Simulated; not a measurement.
# NiS2 monolayer (2H): vibrational entropy S against temperature, fitted and tested on a withheld row

System: NiS2 monolayer (2H), 1 Ni and 2 S in the cell. Cell as run: a = 3.534, b = 3.534, c = 30.000 Å, angles 90.0, 90.0, 120.0°, 3 atoms. From the study “NiS2 monolayer (2H): from the cell to its phonons”.

Method: DFT PBE, scalar-relativistic, plane waves, PAW; PAW set soft_1. Settings shared by all rows: cutoff 420 eV, 18×18×1 k-mesh, 6×6×1 q-mesh, Methfessel-Paxton occupations, smearing width 0.2 eV, PAW set soft 1. This run has no spin polarisation, although Ni can carry a moment. Values taken over the cell's volume include its vacuum. The program's warnings: eigensolver not converged. The phonon runs are without spin polarisation, although Ni often carries a moment. In a sheet or slab the interpolated bending branch near Γ is rough, since the rotational sum rule isn't imposed. A phonon run warned that its eigensolver left some bands unconverged in a pass. The starting cell was built on a prototype and not taken from a measurement. These are harmonic frequencies at zero temperature: anharmonic shifts, linewidths and thermal expansion are left out.

Harmonic thermodynamic functions per atom, from the density of states. Interpolated from a 6×6×1 q mesh.

The table, with one value held back:

```csv
temperature (K),vibrational entropy S (J/mol-atom/K)
0,0.00
100,11.49
200,24.07
300,33.01
400,?
500,45.09
600,49.52
700,53.29
800,56.57
900,59.47
1000,62.08
```

Choose a law, fit it, and give the withheld vibrational entropy S (temperature = 400 K).

**Law.** At high temperature the harmonic entropy is S = 3R [ln(T/θ₀) + 1] + b/T², with kθ₀ the geometric mean of ħω, so S − 3R ln T is a straight line in 1/T² (3R = 24.943 J/(mol K), T in K). Only rows from 300 K up are used. In symbols, S − 3R ln T = c0 + c1 (10⁴/T²), with vibrational entropy S in J/mol-atom/K.

**Fit.** Least squares on 7 rows: the means are 0.0338953 for 10⁴/T² and -109.991 for S − 3R ln T; the sums about the means are Sxx = 0.00758787 and Sxy = 0.0720849. So c1 = Sxy/Sxx = 9.5 and c0 = -109.991 − c1 × 0.0338953 = -110.313.

```csv
temperature (K),10⁴/T²,S − 3R ln T,computed,fit,computed − fit
300,0.11111,-109.2617,33.01,33.014,-0.004
500,0.04,-109.9235,45.09,45.080,0.010
600,0.027778,-110.0412,49.52,49.512,0.008
700,0.020408,-110.1162,53.29,53.287,0.003
800,0.015625,-110.1669,56.57,56.572,-0.002
900,0.012346,-110.2049,59.47,59.479,-0.009
1000,0.01,-110.2229,62.08,62.085,-0.005
```

The intercept is 3R (1 − ln θ₀), so θ₀ = exp(1 − c0/3R) = 226 K, or 157 cm⁻¹.

**Prediction.** At temperature = 400 K, 10⁴/T² = 0.0625, the fit gives S − 3R ln T = -109.7193, so the law predicts 39.728 J/mol-atom/K. The computed value is 39.74 J/mol-atom/K, 0.012 above the prediction (under 0.1 % of it). The row lies between fitted rows, so this is an interpolation.

Cost of the run (DFPT phonons, PBE, NiS2, 3 atoms, k-mesh 18×18×1, cutoff 420 eV, q-mesh 6×6×1): 30 min of wall time on 8 threads of Arm Neoverse N1, shared host.

[Logs are printed without paths, hosts, clocks, repeated set-up lines and the standing remarks that a program may print on its own settings, such as how far it seeks lower states.]

[Hosts, paths, dates, database ids (printed as entryN), source tags and the programs' standing remarks are cut or masked in the printed files.]
